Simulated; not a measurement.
# SnH2C (chair-type functionalised monolayer): band edges against the vacuum level, part 2 of 2

Wanted: ionisation potential and electron affinity of SnH2C (chair-type functionalised monolayer) from density functionals and G0W0.

Density functionals and G0W0, plane waves, PAW, Coulomb interaction cut off across the vacuum. Known limits of the many-body steps: not at the basis limit; coarse mesh for a sheet; no spin-orbit coupling.

So far. Step 4 (HSE06, 6×6×1 mesh): The gap stands +0.89 eV against PBE. Step 5 (PBE0, 6×6×1 mesh): The gap stands +1.57 eV against PBE.

## 6. G0W0@PBE, 118 bands, 6×6×1 mesh

G0W0 replaces the xc potential by the self-energy, built once from these orbitals. Only a window of levels is corrected, while the sums run over the empty bands that the input names. This step takes PAW set soft_1 files.

This step: G0W0 on PBE, plane waves, PAW; PAW set soft_1.

The input, input.yaml:

```yaml
crystal:
  lattice:
    - [3.6052135561, 0.0, 0.0]
    - [-1.8026067781, 3.1222065257, 0.0]
    - [0.0, 0.0, 30.2]
  atoms:
    - { symbol: C, position: [0.3333333333, 0.6666666667, 0.5214790811] }
    - { symbol: Sn, position: [0.6666666667, 0.3333333333, 0.4994250545] }
    - { symbol: H, position: [0.3333333333, 0.6666666667, 0.5579564169] }
    - { symbol: H, position: [0.6666666667, 0.3333333333, 0.4420435831] }
  periodic: [true, true, false]
kpoints:
  mp_grid: { grid: [6, 6, 1] }
hamiltonian:
  xc: pbe
  pseudopotentials: { kind: paw, paw: { folder: soft_1 } }
scf:
  occupations: { method: fixed }
gw:
  n_empty_bands: 108
  ecut_chi: 27.0
  qp_bands: [v2, c2]
  qp_kpoints: band_edges
  screening: { model: contour_deformation }
```

Run with:

```sh
$ dft run input.yaml --threads 4 --pin off --max-ram 17510MiB --backend cpu --events-out ev --progress --plain --runs-dir out
```

Numbers of over 12 decimals in the logs are rounded to 6 here.

The log of the run:

```text
[...]
Crystal: 4 atoms, lattice volume = 339.938 Å³
Basis set: ecut = 420 eV, 6557 PW (Γ)
Bands: 14, of which v1, the nominal top of the filled ones, is band 10 counted from 1 (9 counted from 0)
Symmetry: 6 space group operations
[...]
k-points: 7 of 36 (time reversal used)
[...]
1    12     -0.6228    -3.6250    -1.7616    -6.1992  0.8511     0.2086     0.1897  root
[...]
3     9     -7.2339   -16.5062     2.7253   -12.8333  0.7564    -8.2166    -8.1814  root
     3    10     -6.4525   -17.3185     2.5169   -14.5321  0.7510    -6.7242    -6.7220  root
     3    11     -1.6272    -7.6751    -3.0043   -11.7979  0.7906    -0.4617    -0.5087  root
     3    12     -0.1100    -5.8594    -3.0452   -10.1807  0.7944     1.2352     1.1661  root
[key lines of the parts left out:]
SCF converged after 9 iterations
Free energy (F): -6305.628096 eV
Fermi energy:    -4.908566 eV
```

The job ended after 22 s (4 threads of Arm Neoverse V1, shared host; peak memory 1 GiB).

This step gave:

```yaml
bands_summed: 118
plane_waves_in_the_screening_matrix: 127
g0w0_gap_on_the_mesh: 3.313 eV
k_of_the_valence_top: 0, 0, 0
k_of_the_conduction_bottom: 0, 0, 0
starting_gap_on_the_mesh: 2.159 eV
least_direct_g0w0_gap_on_the_computed_points: 3.313 eV
```

The gap on the mesh goes from 2.16 eV to 3.31 eV, a correction of +1.15 eV. Between the two edge states, bare exchange in place of the xc potential would open the gap by 5.90 eV, and correlation takes back 4.74 eV.

## 7. G0W0@PBE, 316 bands, 6×6×1 mesh

Bands and screening cutoff are moved together, since each hides the error of the other.

input.yaml, as its differences from that of step 6:

```diff
@@ -19,4 +19,4 @@
 gw:
-  n_empty_bands: 108
-  ecut_chi: 27.0
+  n_empty_bands: 306
+  ecut_chi: 54.0
   qp_bands: [v2, c2]
```

The log of the run:

```text
[...]
Crystal: 4 atoms, lattice volume = 339.938 Å³
Basis set: ecut = 420 eV, 6557 PW (Γ)
Bands: 14, of which v1, the nominal top of the filled ones, is band 10 counted from 1 (9 counted from 0)
Symmetry: 6 space group operations
[...]
k-points: 7 of 36 (time reversal used)
[...]
1    12     -0.6228    -3.6250    -1.9143    -6.1992  0.8485     0.0481     0.0370  root
[...]
3     9     -7.2339   -16.5062     2.5209   -12.8333  0.7468    -8.4408    -8.3858  root
     3    10     -6.4525   -17.3185     2.1622   -14.5321  0.7460    -7.0891    -7.0766  root
     3    11     -1.6272    -7.6751    -3.2139   -11.7979  0.7870    -0.6913    -0.7183  root
     3    12     -0.1100    -5.8594    -3.2791   -10.1807  0.7915     0.9716     0.9322  root
[key lines of the parts left out:]
SCF converged after 9 iterations
Free energy (F): -6305.628096 eV
Fermi energy:    -4.908566 eV
```

Elapsed: 99 s, on 4 threads; peak memory 2.7 GiB; 6.4 min of CPU time.

Numbers from this step:

| Item | Value |
| --- | --- |
| bands summed | 316 |
| plane waves in the screening matrix | 301 |
| G0W0 gap on the mesh | 3.520 eV |
| k of the valence top | 0, 0, 0 |
| k of the conduction bottom | 0, 0, 0 |
| starting gap on the mesh | 2.159 eV |
| least direct G0W0 gap on the computed points | 3.520 eV |

Against the run with 6×6×1 mesh, 108 empty bands, screening to 27 eV, PAW set soft_1 files, the gap moves by +0.21 eV.

## 8. G0W0@PBE, 669 bands, 6×6×1 mesh

input.yaml, as its differences from that of step 7:

```diff
@@ -18,5 +18,6 @@
   occupations: { method: fixed }
+  convergence: { dr2_threshold: 1.0e-10 }
 gw:
-  n_empty_bands: 306
-  ecut_chi: 54.0
+  n_empty_bands: 659
+  ecut_chi: 90.0
   qp_bands: [v2, c2]
```

The log of the run:

```text
[...]
Crystal: 4 atoms, lattice volume = 339.938 Å³
Basis set: ecut = 420 eV, 6557 PW (Γ)
Bands: 14, of which v1, the nominal top of the filled ones, is band 10 counted from 1 (9 counted from 0)
Symmetry: 6 space group operations
[...]
k-points: 7 of 36 (time reversal used)
[...]
1    12     -0.6229    -3.6252    -2.0215    -6.1994  0.8483    -0.0630    -0.0701  root
[...]
3     9     -7.2339   -16.5062     2.3119   -12.8333  0.7444    -8.6790    -8.5948  root
     3    10     -6.4526   -17.3186     1.8924   -14.5321  0.7429    -7.3743    -7.3466  root
     3    11     -1.6272    -7.6752    -3.3641   -11.7980  0.7861    -0.8513    -0.8685  root
     3    12     -0.1101    -5.8593    -3.4304   -10.1806  0.7908     0.8072     0.7808  root
[key lines of the parts left out:]
SCF converged after 12 iterations
Free energy (F): -6305.628096 eV
Fermi energy:    -4.908691 eV
```

It took 8.1 min on 4 threads; peak memory 7.6 GiB; 32 min of CPU time.

This step gave:

| Item | Value |
| --- | --- |
| bands summed | 669 |
| plane waves in the screening matrix | 665 |
| G0W0 gap on the mesh | 3.673 eV |
| k of the valence top | 0, 0, 0 |
| k of the conduction bottom | 0, 0, 0 |
| starting gap on the mesh | 2.159 eV |
| least direct G0W0 gap on the computed points | 3.673 eV |

Against the run with 6×6×1 mesh, 306 empty bands, screening to 54 eV, PAW set soft_1 files, the gap moves by +0.15 eV.

## 9. Edges on one scale

Energies in eV below the vacuum level of the top face. Times are wall times on 4 threads of Arm Neoverse V1, shared host, good to a factor of about two.

| level | mesh | ionisation potential | electron affinity | difference | time |
| --- | --- | --- | --- | --- | --- |
| PBE | 6×6×1 | 4.21 | 2.05 | 2.16 | 4.1 s |
| r2SCAN | 9×9×1 | 4.35 | 1.87 | 2.48 | 8.9 s |
| HSE06 | 6×6×1 | 4.69 | 1.65 | 3.04 | 73 s |
| PBE0 | 6×6×1 | 5.04 | 1.32 | 3.73 | 75 s |
| G0W0@PBE, 118 bands | 6×6×1 | 4.23 | 0.92 | 3.31 | 22 s |
| G0W0@PBE, 316 bands | 6×6×1 | 4.61 | 1.10 | 3.52 | 99 s |
| G0W0@PBE, 669 bands | 6×6×1 | 4.93 | 1.26 | 3.67 | 8.1 min |

## 10. Outcome

| Quantity | Value |
| --- | --- |
| PBE | IP 4.21 eV, EA 2.05 eV |
| r2SCAN | IP 4.35 eV, EA 1.87 eV |
| HSE06 | IP 4.69 eV, EA 1.65 eV |
| PBE0 | IP 5.04 eV, EA 1.32 eV |
| G0W0@PBE, 669 bands (short of the band limit) | IP 4.93 eV, EA 1.26 eV |
| estimated G0W0 limit | IP 5.22 eV, EA 1.41 eV |
| known limits | not at the basis limit; coarse mesh for a sheet; no spin-orbit coupling |

**Reading.** From 118 to 669 bands the ionisation potential grows by +0.70 eV while the gap changes by +0.36 eV. A line in one over the bands estimates limits of 5.22 eV and 1.41 eV; the pair below gives 4.84 eV for the first, so the estimate is still climbing and is likely low. Against PBE, G0W0 at that limit moves the valence edge by −1.01 eV and the conduction edge by +0.64 eV. The sheet has a dipole: the vacuum levels of its two faces differ (by 1.40 eV in one of the runs), so the bottom face's values shift. Absolute G0W0 levels, the valence edge above all, usually converge more slowly with bands than the gap, and all values hold for this one mesh. The mesh in the plane is coarse for a sheet; gap and any exciton binding can still move on denser ones. The many-body steps are scalar-relativistic: spin-orbit coupling is not in them.

[Paths, hosts, dates, memory and timing lines, banners, echoed tables and standing remarks are left out of the program output.]

[Logs are printed without paths, hosts, clocks, repeated set-up lines and the standing remarks that a program may print on its own settings, such as how far it seeks lower states.]

[Runs of the session that timed out or met a known fault of the program may be left out.]

[Cells called generated may have been cut or substituted from an entry of the Crystallography Open Database or the Materials Project.]

[Hosts, paths, dates, database ids (printed as entryN), source tags and the programs' standing remarks are cut or masked in the printed files.]
